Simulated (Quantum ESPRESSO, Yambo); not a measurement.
# A GW chain in Yambo: SnS2 (1T monolayer), part 2 of 3

Wanted: ground state, empty states, screening and self-energy for SnS2 (1T monolayer).

Quantum ESPRESSO 7.5 and Yambo 5.3.0; PBE and many-body steps on it, plane waves. Known limits of the many-body steps: not at the basis limit; no spin-orbit coupling.

So far. Step 3 (Ground state): The gap is indirect, with the least direct gap 0.22 eV higher.

### 4. Bands along the symmetry lines

Level of this step: DFT, PBE, plane waves, norm-conserving pseudopotentials (Quantum ESPRESSO).

Levels along a band path, at the cheap level, show where the edges lie and whether the meshes to come will hold them.

Input file pw.in:

```
&control
  calculation = 'bands'
  prefix = 'x'
  outdir = 'o'
  pseudo_dir = 'pseudo'
/
&system
  ibrav = 0
  nat = 3
  ntyp = 2
  ecutwfc = 84.0
  nbnd = 23
  force_symmorphic = .true.
/
&electrons
  conv_thr = 1e-9
  electron_maxstep = 80
  diago_full_acc = .true.
  diago_thr_init = 5e-6
/
ATOMIC_SPECIES
  Sn 118.71 Sn.upf
  S 32.06 S.upf
CELL_PARAMETERS angstrom
  3.7049653027 -0.0000000002 0.0000000000
  -1.8524826512 3.2085940724 0.0000000000
  0.0000000000 0.0000000000 15.0000000000
ATOMIC_POSITIONS crystal
  Sn 0.0000000000 0.0000000000 0.5000000000
  S 0.3333333333 0.6666666667 0.5986856542
  S 0.6666666667 0.3333333333 0.4013143458
K_POINTS crystal
  25
  0.00000000 0.00000000 0.00000000 1
  0.06250000 0.00000000 0.00000000 1
  0.12500000 0.00000000 0.00000000 1
  0.18750000 0.00000000 0.00000000 1
  0.25000000 0.00000000 0.00000000 1
  0.31250000 0.00000000 0.00000000 1
  0.37500000 0.00000000 0.00000000 1
  0.43750000 0.00000000 0.00000000 1
  0.50000000 0.00000000 0.00000000 1
  0.47916667 0.04166667 0.00000000 1
  0.45833333 0.08333333 0.00000000 1
  0.43750000 0.12500000 0.00000000 1
  0.41666666 0.16666666 0.00000000 1
  0.39583333 0.20833333 0.00000000 1
  0.37500000 0.25000000 0.00000000 1
  0.35416666 0.29166666 0.00000000 1
  0.33333333 0.33333333 0.00000000 1
  0.29166666 0.29166666 0.00000000 1
  0.25000000 0.25000000 0.00000000 1
  0.20833333 0.20833333 0.00000000 1
  0.16666666 0.16666666 0.00000000 1
  0.12500000 0.12500000 0.00000000 1
  0.08333333 0.08333333 0.00000000 1
  0.04166667 0.04166667 0.00000000 1
  0.00000000 0.00000000 0.00000000 1
```

Launch:

```console
$ OMP_NUM_THREADS=1 mpirun -n 8 pw.x -nk 8 -in pw.in > pw.out
```

Output:

```text
[banner, memory and clock lines left out]
Program PWSCF v.7.5 starts

     Atomic positions and unit cell read from directory:
     o/x.save/

     Message from routine setup:
     using ibrav=0 with symmetry is DISCOURAGED, use correct ibrav instead

     G-vector sticks info

     bravais-lattice index     =            0
     lattice parameter (alat)  =       7.0014  a.u.
     unit-cell volume          =    1203.3356 (a.u.)^3
     number of atoms/cell      =            3
     number of atomic types    =            2
     number of electrons       =        34.00
     number of Kohn-Sham states=           23
     kinetic-energy cutoff     =      84.0000  Ry
     charge density cutoff     =     336.0000  Ry
     Exchange-correlation= PBE
                           (   1   4   3   4   0   0   0)

     celldm(1)=   7.001370  celldm(2)=   0.000000  celldm(3)=   0.000000
     celldm(4)=   0.000000  celldm(5)=   0.000000  celldm(6)=   0.000000

     crystal axes: (cart. coord. in units of alat)
               a(1) = (   1.000000  -0.000000   0.000000 )
               a(2) = (  -0.500000   0.866025   0.000000 )
               a(3) = (   0.000000   0.000000   4.048621 )

     reciprocal axes: (cart. coord. in units 2 pi/alat)
               b(1) = (  1.000000  0.577350 -0.000000 )
               b(2) = (  0.000000  1.154701 -0.000000 )
               b(3) = ( -0.000000 -0.000000  0.246998 )
     Pseudo is Norm-conserving + core correction, Zval = 22.0
     Generated using ONCVPSP code by D. R. Hamann
     Using radial grid of 1628 points,  6 beta functions with:
     Pseudo is Norm-conserving + core correction, Zval =  6.0
     Generated using ONCVPSP code by D. R. Hamann
     Using radial grid of 1146 points,  6 beta functions with:
     Sn               22.00   118.71000     Sn( 1.00)
     S                 6.00    32.06000     S ( 1.00)

     12 Sym. Ops., with inversion, found

   Cartesian axes

     site n.     atom                  positions (alat units)
         1        Sn     tau(   1) = (   0.0000000   0.0000000   2.0243105  )
         2        S      tau(   2) = (  -0.0000000   0.5773503   2.4238513  )
         3        S      tau(   3) = (   0.5000000   0.2886751   1.6247697  )

     number of k points=    25
                       cart. coord. in units 2pi/alat
        k(    1) = (   0.0000000   0.0000000   0.0000000), wk =   0.0800000
        k(    2) = (   0.0625000   0.0360844   0.0000000), wk =   0.0800000
        k(    3) = (   0.1250000   0.0721688   0.0000000), wk =   0.0800000
[...]
[... 13 further rows ...]
        k(   24) = (   0.0416667   0.0721688   0.0000000), wk =   0.0800000
        k(   25) = (   0.0000000   0.0000000   0.0000000), wk =   0.0800000

     Dense  grid:   125187 G-vectors     FFT dimensions: (  45,  45, 180)

     The potential is recalculated from file :
     o/x.save/charge-density

     Starting wfcs are   21 randomized atomic wfcs +    2 random wfcs

     Band Structure Calculation

     End of band structure calculation

          k = 0.0000 0.0000 0.0000 ( 15641 PWs)   bands (ev):

  -130.2408 -86.0158 -86.0158 -86.0130 -22.2292 -22.2292 -22.1962 -22.1730
   -22.1730 -14.6974 -13.0124  -6.2774  -2.2021  -1.9343  -1.9343  -1.5747
    -1.5747   0.8248   2.3261   3.9261   3.9261   4.8757   5.2000

          k = 0.0625 0.0361 0.0000 ( 15649 PWs)   bands (ev):

  -130.2408 -86.0158 -86.0158 -86.0130 -22.2312 -22.2272 -22.1947 -22.1743
[...]
-1.5212   1.0121   2.5643   3.8294   4.0212   4.9802   5.2291

          k = 0.1250 0.0722 0.0000 ( 15665 PWs)   bands (ev):

[...]
-1.4733   1.3086   2.9922   3.8455   4.2732   5.2071   5.3327

[...]
k = 0.0417 0.0722 0.0000 ( 15655 PWs)   bands (ev):

[...]
-1.5581   1.0627   2.6356   3.7999   4.0580   5.0114   5.2388

          k = 0.0000 0.0000 0.0000 ( 15641 PWs)   bands (ev):

  -130.2408 -86.0158 -86.0158 -86.0130 -22.2292 -22.2292 -22.1962 -22.1730
   -22.1730 -14.6974 -13.0124  -6.2774  -2.2021  -1.9343  -1.9343  -1.5747
    -1.5747   0.8248   2.3261   3.9261   3.9261   4.8757   5.2000

     XML data file, pseudopotentials, collected wavefunctions
```

Elapsed: 8.7 s, on 8 MPI ranks of Arm Neoverse V2, shared host; peak memory 0.97 GiB.

Numbers from this step:

* gap: 1.564 eV
* k of the valence top: 0.125, 0, 0
* k of the conduction bottom: 0.5, 0, 0
* least direct gap: 1.797 eV

The gap is 1.564 eV, −0.064 eV from the run before at this level.

The electronic bands at the labelled points (eV, zero at the top of the highest filled band):

```
  point  band 14  band 15  band 16  band 17  band 18  band 19  band 20  band 21
      Γ    -0.46    -0.46    -0.10    -0.10     2.30     3.80     5.40     5.40
halfway    -1.60    -1.51    -0.51    -0.06     2.53     4.88     6.21     6.35
      M    -2.16    -1.90    -0.43    -0.23     1.56     4.80     6.41     6.43
halfway    -2.92    -2.21    -0.65    -0.39     2.30     5.80     6.20     6.68
      K    -3.41    -2.99    -0.56    -0.56     2.64     6.18     6.18     7.45
halfway    -2.55    -1.20    -0.74    -0.27     2.81     5.53     5.91     6.33
      Γ    -0.46    -0.46    -0.10    -0.10     2.30     3.80     5.40     5.40
```

### 5. Empty states on the mesh, 6×6×1 mesh, 83 bands

The sums over transitions need many empty states on a uniform mesh; this step solves for them.

Input file pw.in:

```
&control
  calculation = 'nscf'
  prefix = 'x'
  outdir = 'o'
  pseudo_dir = 'pseudo'
/
&system
  ibrav = 0
  nat = 3
  ntyp = 2
  ecutwfc = 84.0
  nbnd = 83
  force_symmorphic = .true.
/
&electrons
  conv_thr = 1e-9
  electron_maxstep = 80
  diago_full_acc = .true.
  diago_thr_init = 5e-6
/
ATOMIC_SPECIES
  Sn 118.71 Sn.upf
  S 32.06 S.upf
CELL_PARAMETERS angstrom
  3.7049653027 -0.0000000002 0.0000000000
  -1.8524826512 3.2085940724 0.0000000000
  0.0000000000 0.0000000000 15.0000000000
ATOMIC_POSITIONS crystal
  Sn 0.0000000000 0.0000000000 0.5000000000
  S 0.3333333333 0.6666666667 0.5986856542
  S 0.6666666667 0.3333333333 0.4013143458
K_POINTS automatic
  6 6 1 0 0 0
```

Launch:

```console
$ OMP_NUM_THREADS=1 mpirun -n 8 pw.x -nk 4 -in pw.in > pw.out
```

Output:

```text
[banner, memory and clock lines left out]
Program PWSCF v.7.5 starts

     Atomic positions and unit cell read from directory:
     o/x.save/

     Message from routine setup:
     using ibrav=0 with symmetry is DISCOURAGED, use correct ibrav instead

     bravais-lattice index     =            0
     lattice parameter (alat)  =       7.0014  a.u.
     unit-cell volume          =    1203.3356 (a.u.)^3
     number of atoms/cell      =            3
     number of atomic types    =            2
     number of electrons       =        34.00
     number of Kohn-Sham states=           83
     kinetic-energy cutoff     =      84.0000  Ry
     charge density cutoff     =     336.0000  Ry
     Exchange-correlation= PBE
                           (   1   4   3   4   0   0   0)

     celldm(1)=   7.001370  celldm(2)=   0.000000  celldm(3)=   0.000000
     celldm(4)=   0.000000  celldm(5)=   0.000000  celldm(6)=   0.000000

     crystal axes: (cart. coord. in units of alat)
               a(1) = (   1.000000  -0.000000   0.000000 )
               a(2) = (  -0.500000   0.866025   0.000000 )
               a(3) = (   0.000000   0.000000   4.048621 )

     reciprocal axes: (cart. coord. in units 2 pi/alat)
               b(1) = (  1.000000  0.577350 -0.000000 )
               b(2) = (  0.000000  1.154701 -0.000000 )
               b(3) = ( -0.000000 -0.000000  0.246998 )
     Pseudo is Norm-conserving + core correction, Zval = 22.0
     Generated using ONCVPSP code by D. R. Hamann
     Using radial grid of 1628 points,  6 beta functions with:
     Pseudo is Norm-conserving + core correction, Zval =  6.0
     Generated using ONCVPSP code by D. R. Hamann
     Using radial grid of 1146 points,  6 beta functions with:
     Sn               22.00   118.71000     Sn( 1.00)
     S                 6.00    32.06000     S ( 1.00)

     12 Sym. Ops., with inversion, found

   Cartesian axes

     site n.     atom                  positions (alat units)
         1        Sn     tau(   1) = (   0.0000000   0.0000000   2.0243105  )
         2        S      tau(   2) = (  -0.0000000   0.5773503   2.4238513  )
         3        S      tau(   3) = (   0.5000000   0.2886751   1.6247697  )

     number of k points=     7
                       cart. coord. in units 2pi/alat
        k(    1) = (   0.0000000   0.0000000   0.0000000), wk =   0.0555556
        k(    2) = (   0.0000000   0.1924501   0.0000000), wk =   0.3333333
        k(    3) = (   0.0000000   0.3849002   0.0000000), wk =   0.3333333
        k(    4) = (  -0.0000000  -0.5773503   0.0000000), wk =   0.1666667
        k(    5) = (   0.1666667   0.2886751   0.0000000), wk =   0.3333333
        k(    6) = (   0.1666667   0.4811252   0.0000000), wk =   0.6666667
        k(    7) = (   0.3333333   0.5773503   0.0000000), wk =   0.1111111

     Dense  grid:   125187 G-vectors     FFT dimensions: (  45,  45, 180)

     The potential is recalculated from file :
     o/x.save/charge-density

     Starting wfcs are   21 randomized atomic wfcs +   62 random wfcs

     Band Structure Calculation

     End of band structure calculation

          k = 0.0000 0.0000 0.0000 ( 15641 PWs)   bands (ev):

  -130.2408 -86.0158 -86.0158 -86.0130 -22.2292 -22.2292 -22.1962 -22.1730
   -22.1730 -14.6974 -13.0124  -6.2774  -2.2021  -1.9343  -1.9343  -1.5747
    -1.5747   0.8248   2.3261   3.9261   3.9261   4.8757   5.2000   6.6533
[...]
27.9575  28.1285  28.1328

          k = 0.0000 0.1925 0.0000 ( 15646 PWs)   bands (ev):

[...]
27.6513  27.9864  28.1063

          k = 0.0000 0.3849 0.0000 ( 15634 PWs)   bands (ev):

[...]
24.9522  25.3513  25.4340  25.7112  25.8093  25.9825  25.9913  26.5699
    26.9084  27.2308  27.4693  27.5181  27.7539  28.0785  28.4088  28.5305
    28.5430  29.0192  29.4859

          k =-0.0000-0.5774 0.0000 ( 15632 PWs)   bands (ev):

     [... further k-points ...]

     highest occupied, lowest unoccupied level (ev):    -1.4729    0.0902

     XML data file, pseudopotentials, collected wavefunctions
```

Elapsed: 14 s, on 8 MPI ranks; peak memory 0.93 GiB; 1.9 min of CPU time.

This step gave:

```
gap                                                           : 1.563 eV
k of the valence top                                          : 0, 0.1667, 0
k of the conduction bottom                                    : 0, -0.5, 0
least direct gap                                              : 1.797 eV
k points computed                                             : 7
lowest point of the top converged band, above the valence top : 29.58 eV
```

On this mesh the gap is 1.563 eV.

### 6. Conversion and set-up

This step: Yambo 5.3.0; conversion and set-up on PBE, plane waves, norm-conserving pseudopotentials.

The states are converted to the many-body program's format and the q mesh is built.

Launch:

```console
$ (cd o/x.save; p2y > p2y.log; mv SAVE ../..); yambo > setup.log
```

Output:

```text
 Yambo, version 5.3.0

 [02] CORE Variables Setup
 =========================

  [02.01] Unit cells
  ==================

  Cell kind             :  HCP
  Atoms in the cell     :  Sn  S
  number of Sn atoms    :  1
  number of S  atoms    :  2

  List of atomic masses
  Mass of Sn    :  118.7100
  Mass of S     :  32.06000

  List of atomic coordinates    : [cc]
  Sn1       :   0.00000   0.00000  14.17295  order 1
  S1       : -0.16110E-09   4.0422       16.970      order 2
  S2       :   3.50068   2.02112  11.37561  order 3

  Alat factors          :   7.00137   6.06336  28.34589 [a.u.]
  Direct lattice volume :   1203.34    [a.u.]
  Direct lattice vectors:  A[ 1 ]  A[ 2 ]  A[ 3 ]
   A[ 1 ]:   1.0000     -0.62333E-10   0.0000      [iru]
    7.0014     -0.37795E-09   0.0000      [cc]
   A[ 2 ]: -0.500000  1.000000  0.000000  [iru]
  -3.500685  6.063364  0.000000  [cc]
   A[ 3 ]:  0.000000  0.000000  1.000000  [iru]
    0.00000   0.00000  28.34589  [cc]

  Recip. lattice volume :  0.206136 [a.u.]
  Recip. lattice vectors:  B[ 1 ]  B[ 2 ]  B[ 3 ]
   B[ 1 ]:  1.000000  0.500000  0.000000  [iku]
   0.897422  0.518127 -0.000000  [cc]
   B[ 2 ]:  0.62333E-10   1.0000       0.0000      [iku]
   0.55939E-10   1.0363      -0.0000      [cc]
   B[ 3 ]:  0.000000  0.000000  1.000000  [iku]
  -0.000000 -0.000000  0.221661  [cc]

  [02.02] Symmetries
  ==================

  Inversion symmetry    : yes
  Spatial inversion     : yes
  Inversion index       :   7
  K-space Time-reversal : no
  Magnetic symmetries   : no
  Group table correct   : yes
  Symmetries units      :  [cc]

   [S  1]:   1.0000      0.29294E-26   0.0000     -0.13273E-16   1.0000       0.0000       0.0000       0.0000       1.0000
   [S  2]:   1.0000     -0.10796E-09   0.0000     -0.93499E-10  -1.0000       0.0000       0.0000       0.0000      -1.0000
   [S  3]: -0.500000  0.866025  0.000000 -0.866025 -0.500000  0.000000  0.000000  0.000000  1.000000
[...]
[S 11]:  0.500000  0.866025  0.000000  0.866025 -0.500000  0.000000  0.000000  0.000000  1.000000
   [S 12]:  0.500000 -0.866025  0.000000 -0.866025 -0.500000  0.000000  0.000000  0.000000  1.000000

  [02.03] Reciprocal space
  ========================

  nG shells         :   5606
  nG charge         :  125187
  nG WFs            :  18625
  nC WFs            :  15646
  G-vecs. in first 80 shells:  [ Number ]
     1    3    5    7    9   15   27   29   41
    53   55   67   79   81   93   95  101  113
   125  137  149  151  163  175  181  193  205
[...]
787   811   823   835   847   871   873   885
  ...
  Shell energy in first 80 shells:  [ mHa ]
[...]
4583.32      4604.33      4642.78      4688.71      4815.10      4832.20      4856.77      4930.47      4962.15
    5053.30      5120.23      5148.36      5225.27      5330.66      5352.01      5446.37      5527.54      5685.27
[...]
K/Q-points units:
  rlu = crystal or reduced units; cc = cartesian coordinates; iku = interal k-units

  K [1]          [rlu]:  0.000000  0.000000  0.000000
         WF components:  15641
  K [2]          [rlu]:  0.66256E-26  0.16667       0.0000
         WF components:  15646
  K [3]          [rlu]:  0.13251E-25  0.33333       0.0000
         WF components:  15634
  K [4]          [rlu]: -0.99134E-26 -0.50000       0.0000
         WF components:  15632
  K [5]          [rlu]:  0.166667  0.166667  0.000000
         WF components:  15636
  K [6]          [rlu]:  0.166667  0.333333  0.000000
         WF components:  15646
  K [7]          [rlu]:  0.333333  0.333333  0.000000
         WF components:  15642

  [02.05] Energies & Occupations
  ==============================

  [X] === General ===
  [X] Electronic Temperature                        :  0.000000  0.000000 [eV K]
  [X] Bosonic    Temperature                        :  0.000000  0.000000 [eV K]
  [X] Finite Temperature mode                       : no
  [X] El. density                                   :  0.19067E+24 [cm-3]
  [X] Fermi Level                                   : -1.472907 [eV]

  [X] === Gaps and Widths ===
  [X] Conduction Band Min                           :  1.563148 [eV]
  [X] Valence Band Max                              :  0.000000 [eV]
  [X] Filled Bands                                  :  17
  [X] Empty Bands                                   :   18   83
  [X] Direct Gap                                    :  1.797267 [eV]
  [X] Direct Gap localized at k                     :   4
  [X] Indirect Gap                                  :  1.563148 [eV]
  [X] Indirect Gap between kpts                     :   2   4
  [X] Last valence band width                       :  0.560806 [eV]
  [X] 1st conduction band width                     :  1.274001 [eV]

  E @ K [1]:  [eV]
  -128.7679  -84.5429  -84.5429  -84.5401  -20.7563  -20.7563  -20.7233  -20.7001
[...]
occ @ K [1]
[...]
E @ K [2]:  [eV]
[...]
occ @ K [2]
[...]
E @ K [3]:  [eV]
[...]
occ @ K [3]
[...]
E @ K [4]:  [eV]
[...]
occ @ K [4]
[...]
E @ K [5]:  [eV]
[...]
occ @ K [5]
[...]
E @ K [6]:  [eV]
[...]
occ @ K [6]
[...]
E @ K [7]:  [eV]
[...]
occ @ K [7]
[...]
0.000000  0.000000  0.000000  0.000000  0.000000  0.000000  0.000000  0.000000
   0.000000  0.000000  0.000000  0.000000  0.000000  0.000000  0.000000  0.000000

 [03] Transferred momenta grid and indexing
 ==========================================

 IBZ Q-points                                      :   7
 BZ  Q-points                                      :   36

 K/Q-points units:
 rlu = crystal or reduced units; cc = cartesian coordinates; iku = interal k-units

 Q [1]          [rlu]:  0.000000  0.000000  0.000000
 Q [2]          [rlu]: -0.25544E-17  0.16667       0.0000
 Q [3]          [rlu]: -0.51087E-17  0.33333       0.0000
 Q [4]          [rlu]:  0.76631E-17 -0.50000       0.0000
 Q [5]          [rlu]:  0.166667  0.166667  0.000000
 Q [6]          [rlu]:  0.166667  0.333333  0.000000
 Q [7]          [rlu]:  0.333333  0.333333  0.000000

  [03.01] X indexes
  =================

   [03.01.01] Sigma indexes
   ========================

 [06] Game Over & Game summary
```

(Part 2 of 3 ends here.)

[Paths, hosts, dates, memory and timing lines, banners, echoed tables and standing remarks are left out of the program output.]

[Logs are printed without paths, hosts, clocks, repeated set-up lines and the standing remarks that a program may print on its own settings, such as how far it seeks lower states.]

[Runs of the session that timed out or met a known fault of the program may be left out.]

[Hosts, paths, dates, database ids (printed as entryN), source tags and the programs' standing remarks are cut or masked in the printed files.]
